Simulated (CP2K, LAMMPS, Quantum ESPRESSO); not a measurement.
# Annealed Voronoi polycrystal of Al with 10 % Si on Al sites (2 grains at the start) (199 atoms) in CP2K, part 3 of 3

Wanted: CP2K inputs and outputs for annealed Voronoi polycrystal of Al with 10 % Si on Al sites (2 grains at the start) (199 atoms), checked against a plane-wave reference.

Program: CP2K 2026.2; the method stands at each step. Banners, paths, timers and routine set-up lines are dropped from the logs unmarked, and long logs keep their key lines alone; longer cuts are marked.

So far. Step 6 (PBE, TZVP-MOLOPT (SR for Al), 350/50 Ry …): Against the first run (2.3 %), the force difference from the reference is 2.4 %, with 3383 basis functions against 2587: size alone doesn't set the difference here. Step 7 (PBE, DZVP-MOLOPT-SR, 244/50 Ry, diagonalisation): Against the first run (2.3 %), the force difference from the reference is 2.3 %: the change moves forces by under 0.01 meV/Å r.m.s., so most of the difference comes from elsewhere.

## (8) PBE+D3, DZVP-MOLOPT-SR, 350/50 Ry, diagonalisation

Method: Kohn-Sham DFT, PBE+D3, GTH-PBE pseudopotentials, Gaussian and plane waves, DZVP-MOLOPT-SR-GTH, diagonalisation.

input.inp

```
&GLOBAL
  PROJECT cell
  RUN_TYPE ENERGY_FORCE
  PRINT_LEVEL LOW
&END GLOBAL
&FORCE_EVAL
  METHOD QS
  STRESS_TENSOR ANALYTICAL
  &DFT
    BASIS_SET_FILE_NAME BASIS_MOLOPT
    POTENTIAL_FILE_NAME GTH_POTENTIALS
    &MGRID
      CUTOFF 350
      REL_CUTOFF 50
    &END MGRID
    &QS
      EPS_DEFAULT 1.0E-12
    &END QS
    &SCF
      SCF_GUESS ATOMIC
      EPS_SCF 5.0E-06
      MAX_SCF 200
      ADDED_MOS 80
      &DIAGONALIZATION
        ALGORITHM STANDARD
      &END DIAGONALIZATION
      &SMEAR ON
        METHOD FERMI_DIRAC
        ELECTRONIC_TEMPERATURE [K] 580
      &END SMEAR
      &MIXING
        METHOD BROYDEN_MIXING
        ALPHA 0.15
        NBROYDEN 12
      &END MIXING
      &PRINT
        &RESTART OFF
        &END RESTART
      &END PRINT
    &END SCF
    &XC
      &XC_FUNCTIONAL PBE
      &END XC_FUNCTIONAL
      &VDW_POTENTIAL
        POTENTIAL_TYPE PAIR_POTENTIAL
        &PAIR_POTENTIAL
          TYPE DFTD3
          PARAMETER_FILE_NAME dftd3.dat
          REFERENCE_FUNCTIONAL PBE
        &END PAIR_POTENTIAL
      &END VDW_POTENTIAL
    &END XC
    &PRINT
      &MULLIKEN ON
      &END MULLIKEN
      &HIRSHFELD ON
        SHAPE_FUNCTION DENSITY
      &END HIRSHFELD
      &MO ON
        EIGENVALUES T
        OCCUPATION_NUMBERS T
        MO_INDEX_RANGE 298 321
        &EACH
          QS_SCF 0
        &END EACH
        ADD_LAST NUMERIC
      &END MO
    &END PRINT
  &END DFT
  &SUBSYS
    &CELL
      A 15.86053 0.00000 0.00000
      B 0.00000 14.82726 0.00000
      C 0.00000 0.00000 14.48013
    &END CELL
    &COORD
[... 199 atom lines left out: the same atoms as in the first run ...]
    &END COORD
    &KIND Al
      BASIS_SET DZVP-MOLOPT-SR-GTH-q3
      POTENTIAL GTH-PBE-q3
    &END KIND
    &KIND Si
      BASIS_SET DZVP-MOLOPT-SR-GTH-q4
      POTENTIAL GTH-PBE-q4
    &END KIND
  &END SUBSYS
  &PRINT
    &FORCES ON
    &END FORCES
    &STRESS_TENSOR ON
    &END STRESS_TENSOR
  &END PRINT
&END FORCE_EVAL
```

Started as:

```sh
> OMP_NUM_THREADS=1 mpirun -np 4 cp2k.psmp -i input.inp > output.txt
```

Numbers of over 12 decimals in the logs are rounded to 6 here.

The program printed:

```text
CP2K| version string:                                       CP2K version 2026.2
 CP2K| Input file name                                                 input.inp
 GLOBAL| Basis set file name                                        BASIS_MOLOPT
 GLOBAL| Potential file name                                      GTH_POTENTIALS
[... lines left out ...]
 Number of electrons:                                                        617
[... lines left out ...]
  Step     Update method    Convergence         Total energy    Change
[... lines left out ...]
  *** SCF run converged in    17 steps ***
[... lines left out ...]
  Fermi energy:                                                 0.246025
  Total energy:                                              -448.403374
  Total energy (extrapolated to T->0):                       -448.388697
[... lines left out ...]
 MO| E(Fermi):            0.246025 a.u.          6.694679 eV
[... lines left out ...]
 ENERGY| Total FORCE_EVAL ( QS ) energy [hartree]           -448.403492
[... lines left out ...]
 FORCES|      1 -9.84096941E-03  1.60932991E-02 -6.92813489E-04   1.88764124E-02
 FORCES|      2 -2.20403501E-02 -2.05667204E-02  2.22122727E-02   3.74453211E-02
 FORCES|      3  8.18855478E-04 -3.05534943E-02  8.34202731E-03   3.16824235E-02
[...]
FORCES|    198 -4.75083472E-03 -1.33021908E-02  7.48415527E-03   1.59853462E-02
 FORCES|    199 -7.12431457E-03 -2.16582295E-03 -6.13176506E-03   9.64599346E-03
 FORCES| Sum     3.83227202E-07  6.21259591E-08  6.39567244E-08
 FORCES| Total atomic force                                       3.93463068E-07
 STRESS| Analytical stress tensor [bar]
 STRESS|                        x                   y                   z
 STRESS|      x        7.03170834104E+04   3.11764757524E+03  -5.23869092860E+03
 STRESS|      y        3.11764757524E+03   5.78992118831E+04  -1.14453097656E+04
 STRESS|      z       -5.23869092860E+03  -1.14453097656E+04   3.22030201583E+04
 STRESS| 1/3 Trace                                             5.34731051506E+04
```

Compared with the plane-wave run:

```yaml
r_m_s_force_component: 0.6421 eV/Å
r_m_s_difference_of_force_components: 18.96 meV/Å
longest_difference_of_force_vectors: 63.87 meV/Å
force_difference_over_r_m_s_force: 2.916 %
slope_of_forces_against_the_reference_s: 0.9872
correlation_of_force_components: 0.9997
pressure: 5.347 GPa
pressure_difference: -2.157 GPa
```

Against the first run (2.3 %), the force difference from the reference is 2.9 %; the model has changed, so this is no error of the program alone.

## (9) PBE, DZVP-UZH, 350/50 Ry, diagonalisation

Method: Kohn-Sham DFT, PBE, GTH-PBE pseudopotentials, Gaussian and plane waves, DZVP-MOLOPT (UZH set), diagonalisation.

input.inp: that of step 8 with these lines changed.

```diff
@@ -9,4 +9,4 @@
   &DFT
-    BASIS_SET_FILE_NAME BASIS_MOLOPT
-    POTENTIAL_FILE_NAME GTH_POTENTIALS
+    BASIS_SET_FILE_NAME BASIS_MOLOPT_UZH
+    POTENTIAL_FILE_NAME POTENTIAL_UZH
     &MGRID
@@ -43,10 +43,2 @@
       &END XC_FUNCTIONAL
-      &VDW_POTENTIAL
-        POTENTIAL_TYPE PAIR_POTENTIAL
-        &PAIR_POTENTIAL
-          TYPE DFTD3
-          PARAMETER_FILE_NAME dftd3.dat
-          REFERENCE_FUNCTIONAL PBE
-        &END PAIR_POTENTIAL
-      &END VDW_POTENTIAL
     &END XC
@@ -79,3 +71,3 @@
     &KIND Al
-      BASIS_SET DZVP-MOLOPT-SR-GTH-q3
+      BASIS_SET DZVP-MOLOPT-PBE-GTH-q3
       POTENTIAL GTH-PBE-q3
@@ -83,3 +75,3 @@
     &KIND Si
-      BASIS_SET DZVP-MOLOPT-SR-GTH-q4
+      BASIS_SET DZVP-MOLOPT-PBE-GTH-q4
       POTENTIAL GTH-PBE-q4
```

The program printed:

```text
CP2K| version string:                                       CP2K version 2026.2
 CP2K| Input file name                                                 input.inp
 GLOBAL| Basis set file name                                    BASIS_MOLOPT_UZH
 GLOBAL| Potential file name                                       POTENTIAL_UZH
 GLOBAL| Run type                                                   ENERGY_FORCE
 GLOBAL| Total number of message passing processes                             4
 GLOBAL| Number of threads for this process                                    1
 TOTAL NUMBERS AND MAXIMUM NUMBERS
  Total number of            - Atomic kinds:                                   2
                             - Atoms:                                        199
[... lines left out ...]
                        Smear method:                                FERMI_DIRAC
[... lines left out ...]
 Number of electrons:                                                        617
[... lines left out ...]
  Step     Update method    Convergence         Total energy    Change
[... lines left out ...]
  *** SCF run converged in    17 steps ***
[... lines left out ...]
  Fermi energy:                                                 0.246610
  Total energy:                                              -447.092888
  Total energy (extrapolated to T->0):                       -447.078374
[... lines left out ...]
 MO| E(Fermi):            0.246610 a.u.          6.710602 eV
[... lines left out ...]
 !-----------------------------------------------------------------------------!
 !-----------------------------------------------------------------------------!
                           Hirshfeld Charges
  #Atom  Element  Kind  Ref Charge     Population                    Net charge
      1       Al     1       3.000          2.939                         0.061
      2       Al     1       3.000          2.996                         0.004
      3       Al     1       3.000          3.011                        -0.011
[...]
198       Al     1       3.000          2.973                         0.027
    199       Al     1       3.000          2.983                         0.017
  Total Charge                                                           -0.000
 !-----------------------------------------------------------------------------!
 ENERGY| Total FORCE_EVAL ( QS ) energy [hartree]           -447.092997
 FORCES| Atomic forces [hartree/bohr]
 FORCES|   Atom     x               y               z               |f|
 FORCES|      1 -9.24311897E-03  1.67492651E-02 -1.00539352E-03   1.91568250E-02
 FORCES|      2 -2.10444988E-02 -2.08011627E-02  2.19102063E-02   3.68186969E-02
 FORCES|      3  1.85158308E-03 -3.06860134E-02  8.55197471E-03   3.19091844E-02
[...]
FORCES|    198 -5.04469740E-03 -1.40494836E-02  7.42599183E-03   1.66728017E-02
 FORCES|    199 -7.46350260E-03 -2.09645565E-03 -5.93213538E-03   9.76162013E-03
 FORCES| Sum     1.92302064E-07  6.71442603E-08  8.91160483E-08
 FORCES| Total atomic force                                       2.22328823E-07
 STRESS| Analytical stress tensor [bar]
 STRESS|                        x                   y                   z
 STRESS|      x        8.82315828406E+04   3.00968251501E+03  -4.74807034800E+03
 STRESS|      y        3.00968251501E+03   7.54364847494E+04  -1.12211103357E+04
 STRESS|      z       -4.74807034800E+03  -1.12211103357E+04   5.00690843152E+04
 STRESS| 1/3 Trace                                             7.12457173017E+04
```

Compared with the plane-wave run:

* r.m.s. force component: 0.6366 eV/Å
* r.m.s. difference of force components: 19.17 meV/Å
* longest difference of force vectors: 97.83 meV/Å
* force difference over r.m.s. force: 2.948 %
* slope of forces against the reference's: 0.9789
* correlation of force components: 0.9998
* pressure: 7.125 GPa
* pressure difference: -0.3794 GPa

Against the first run (2.3 %), the force difference from the reference is 2.9 %, with 2587 basis functions against 2587; this set comes with other potentials too, so the change isn't the basis's alone.

## (10) Side by side

Differences are against the plane-wave reference, forces as r.m.s. over components; share is that over the reference's r.m.s. force, slope the least-squares factor from reference forces to these. Total energies of different programs have different zeros and aren't compared.

```
                                                          run  Δ force, r.m.s. (meV/Å)  share (%)  slope  Δ pressure (GPa)  cores  CPU time  memory (GiB)
                                                    reference                        -          -      -                 -      8     2.9 h            19
         CP2K PBE, DZVP-MOLOPT-SR, 350/50 Ry, diagonalisation                     15.2       2.34  0.986            -0.492      4         -             -
CP2K PBE, DZVP-MOLOPT-SR, 350/20 Ry, diagonalisation (coarse)                     15.6       2.40  0.986            -0.486      4         -             -
         CP2K PBE, DZVP-MOLOPT-SR, 489/50 Ry, diagonalisation                     15.2       2.34  0.986            -0.492      4         -             -
 CP2K PBE, SZV-MOLOPT-SR, 350/50 Ry, diagonalisation (coarse)                      326       50.1  1.132              9.33      2         -             -
CP2K PBE, TZVP-MOLOPT (SR for Al), 350/50 Ry, diagonalisation                     15.7       2.42  0.987            -0.218      4         -             -
CP2K PBE, DZVP-MOLOPT-SR, 244/50 Ry, diagonalisation (coarse)                     15.2       2.34  0.986            -0.492      4         -             -
      CP2K PBE+D3, DZVP-MOLOPT-SR, 350/50 Ry, diagonalisation                     19.0       2.92  0.987             -2.16      4         -             -
               CP2K PBE, DZVP-UZH, 350/50 Ry, diagonalisation                     19.2       2.95  0.979            -0.379      4         -             -
```

Rows marked coarse were listed beforehand as settings not expected to be converged; some can still land near the reference.

CPU time is summed over cores on a shared host, where runs went side by side, so it is rough. Memory under MPI is the largest rank's times the ranks.

Mean charges by element (e), by run and scheme:

```
                                                          run     scheme     Al     Si
         CP2K PBE, DZVP-MOLOPT-SR, 350/50 Ry, diagonalisation   Mulliken  +0.07  -0.60
         CP2K PBE, DZVP-MOLOPT-SR, 350/50 Ry, diagonalisation  Hirshfeld  +0.01  -0.07
         CP2K PBE, DZVP-MOLOPT-SR, 489/50 Ry, diagonalisation   Mulliken  +0.07  -0.60
         CP2K PBE, DZVP-MOLOPT-SR, 489/50 Ry, diagonalisation  Hirshfeld  +0.01  -0.07
CP2K PBE, TZVP-MOLOPT (SR for Al), 350/50 Ry, diagonalisation   Mulliken  -0.01  +0.07
CP2K PBE, TZVP-MOLOPT (SR for Al), 350/50 Ry, diagonalisation  Hirshfeld  +0.01  -0.07
         CP2K PBE, DZVP-MOLOPT-SR, 244/50 Ry, diagonalisation   Mulliken  +0.07  -0.60
         CP2K PBE, DZVP-MOLOPT-SR, 244/50 Ry, diagonalisation  Hirshfeld  +0.01  -0.07
      CP2K PBE+D3, DZVP-MOLOPT-SR, 350/50 Ry, diagonalisation   Mulliken  +0.07  -0.60
      CP2K PBE+D3, DZVP-MOLOPT-SR, 350/50 Ry, diagonalisation  Hirshfeld  +0.01  -0.07
               CP2K PBE, DZVP-UZH, 350/50 Ry, diagonalisation   Mulliken  -0.02  +0.14
               CP2K PBE, DZVP-UZH, 350/50 Ry, diagonalisation  Hirshfeld  +0.01  -0.07
```

Within one program, basis, potentials and functional, energies share a zero. Each run against its twin at the usual cutoff or grid and solver:

```
                                                 run                                        twin  Δ energy (meV/atom)  Δ force, r.m.s. (meV/Å)
CP2K PBE, DZVP-MOLOPT-SR, 350/20 Ry, diagonalisation  DZVP-MOLOPT-SR, 350/50 Ry, diagonalisation               -0.100                     2.92
CP2K PBE, DZVP-MOLOPT-SR, 489/50 Ry, diagonalisation  DZVP-MOLOPT-SR, 350/50 Ry, diagonalisation                    0                    0.001
CP2K PBE, DZVP-MOLOPT-SR, 244/50 Ry, diagonalisation  DZVP-MOLOPT-SR, 350/50 Ry, diagonalisation              -2.0e-4                    0.003
```

## (11) Outcome

| Item | Value |
| --- | --- |
| nearest in forces | a tie at 2.3 % of 3 runs: CP2K PBE, DZVP-MOLOPT-SR, 350/50 Ry, diagonalisation; CP2K PBE, DZVP-MOLOPT-SR, 489/50 Ry, diagonalisation; CP2K PBE, DZVP-MOLOPT-SR, 244/50 Ry, diagonalisation (coarse) |

**Reading.** The PBE runs in local orbitals, coarse settings apart, differ by 2.3 % (CP2K PBE, DZVP-MOLOPT-SR, 350/50 Ry, diagonalisation) to 2.9 % (CP2K PBE, DZVP-UZH, 350/50 Ry, diagonalisation); basis, grid and potentials can all enter. Rows with another functional or a dispersion term differ by 2.9 % (CP2K PBE+D3, DZVP-MOLOPT-SR, 350/50 Ry, diagonalisation), which mixes the change of model with differences of basis and potentials. Runs with settings chosen to be coarse differ by 2.3 % (CP2K PBE, DZVP-MOLOPT-SR, 244/50 Ry, diagonalisation) to 50 % (CP2K PBE, SZV-MOLOPT-SR, 350/50 Ry, diagonalisation), their programs' other errors included. Of the electronic-structure runs, CP2K PBE, DZVP-MOLOPT-SR, 350/50 Ry, diagonalisation is among the nearest, at 2.3 %. In pressure, CP2K PBE, SZV-MOLOPT-SR, 350/50 Ry, diagonalisation misses by +9.3 GPa, at the same functional. Charges hang on scheme and program or settings: among these rows the mean for Si runs from -0.60 to +0.14 e, even in sign. The reference's pressure holds the uncorrected Pulay stress of its 45 Ry basis, so small pressure differences, and their order, may be the reference's own error. The electron count is odd in these runs, and they have no spin polarisation, so the unpaired electron is spread evenly over both spins. The network of bonds at the start is that of the classical potential that made the cell, and needn't be the one that DFT or experiment would give. The reference's stress is far from hydrostatic: its diagonal is 9.2, 7.9, 5.4 GPa, compression counted positive. The reference's pressure of 7.5 GPa belongs to a cell and atoms that aren't relaxed at this level. The electronic-structure runs sample only Γ, in a cell whose shortest periodic width is 14 Å, which is coarse for a cell with partly filled levels.

[Also dropped from logs without a mark: logging warnings of Python, and SIESTA's first energy breakdown and zero terms.]

[Logs are printed without paths, hosts, clocks, repeated set-up lines and the standing remarks that a program may print on its own settings, such as how far it seeks lower states.]

[Hosts, paths, dates, database ids (printed as entryN), source tags and the programs' standing remarks are cut or masked in the printed files.]

[This study's Quantum ESPRESSO runs used version 7.5.]
